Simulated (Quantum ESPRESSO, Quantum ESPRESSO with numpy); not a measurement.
## InP: Seebeck coefficient, 600 K against p-type doping, fitted and tested on a withheld row

System: InP, 1 In and 1 P in the cell, space group F-43m. Cell as run: a = 4.143, b = 4.143, c = 4.143 Å, angles 60.0, 60.0, 60.0°, 2 atoms. From the study “Carriers in InP”.

Method: DFT PBEsol, scalar-relativistic, plane waves, GBRV ultrasoft pseudopotentials (Quantum ESPRESSO 7.5). Settings shared by all rows: cutoff 40 Ry. The valence top is 3-fold degenerate, so holes have several branches whose masses depend on direction. Spin–orbit coupling, left out here, would split a branch off, which lowers the hole density of states and the p-type Seebeck coefficient. Semilocal functionals usually give gaps that are too small, and light masses that are too light along with them. Spin–orbit coupling is left out, which can shift and split bands of the heavier elements.

Mean of the diagonal.

Results; the value marked ? is withheld:

| p-type doping (cm⁻³) | Seebeck coefficient, 600 K (μV/K) |
| --- | --- |
| 1.000e17 | 243.7 |
| 1.000e18 | 623.1 |
| 3.000e18 | 539.5 |
| 1.000e19 | 437.2 |
| 3.000e19 | ? |
| 1.000e20 | 242.1 |
| 3.000e20 | 155.3 |
| 1.000e21 | 82.8 |

Q: Fit the rows given and predict the Seebeck coefficient, 600 K at p-type doping = 3.000e19 cm⁻³.

**Law.** For a non-degenerate semiconductor the Seebeck coefficient moves by (k/e) ln 10 = 198 μV/K for each decade of carriers, a straight line in log10 n. Only rows with |S| over 200 μV/K (a picked bound, near the onset of degeneracy) and past any maximum of |S| are used. In symbols, S = c0 + c1 log10 n, with Seebeck coefficient, 600 K in μV/K.

**Fit.** Least squares on 3 rows: the means are 19.159 for log10 n and 406.267 for the value; the sums about the means are Sxx = 1.19769 and Sxy = -233.848. So c1 = Sxy/Sxx = -195.25 and c0 = 406.267 − c1 × 19.159 = 4147.05.

| p-type doping (cm⁻³) | log10 n | computed | fit | computed − fit |
| --- | --- | --- | --- | --- |
| 3.000e18 | 18.477 | 539.5 | 539.42 | 0.08 |
| 1.000e19 | 19 | 437.2 | 437.30 | -0.10 |
| 1.000e20 | 20 | 242.1 | 242.05 | 0.05 |

The slope is -195 μV/K a decade, 98 % of the non-degenerate 198.

**Prediction.** At p-type doping = 3.000e19 cm⁻³, log10 n = 19.477, so the law predicts 344.17 μV/K. The computed value is 343.4 μV/K, 0.77 below the prediction (0.2 % of it). The row lies between fitted rows, so this is an interpolation.

Measured cost of this study's runs, whether or not they are used above (Quantum ESPRESSO's pw.x, PBEsol, InP, 2 atoms, cutoff 40 Ry), all on 4 MPI ranks of Intel Xeon Platinum 8488C (Sapphire Rapids), shared host:

| run | k-mesh | dense mesh | runs | wall time |
| --- | --- | --- | --- | --- |
| SCF | 6×6×6 | – | 1 | 3.1 s |
| cell relaxation | 10×10×10 | – | 1 | 18 s |
| SCF | 10×10×10 | – | 1 | 5.5 s |
| states at fixed density | 18×18×18 | 18×18×18 | 1 | 14 s |
| bands at fixed density | – | – | 2 | 4.9 to 11 s each |

Each time is that of one step. Some steps read the files of earlier runs, which need not all be listed here.

[Hosts, paths, dates, database ids (printed as entryN), source tags and the programs' standing remarks are cut or masked in the printed files.]
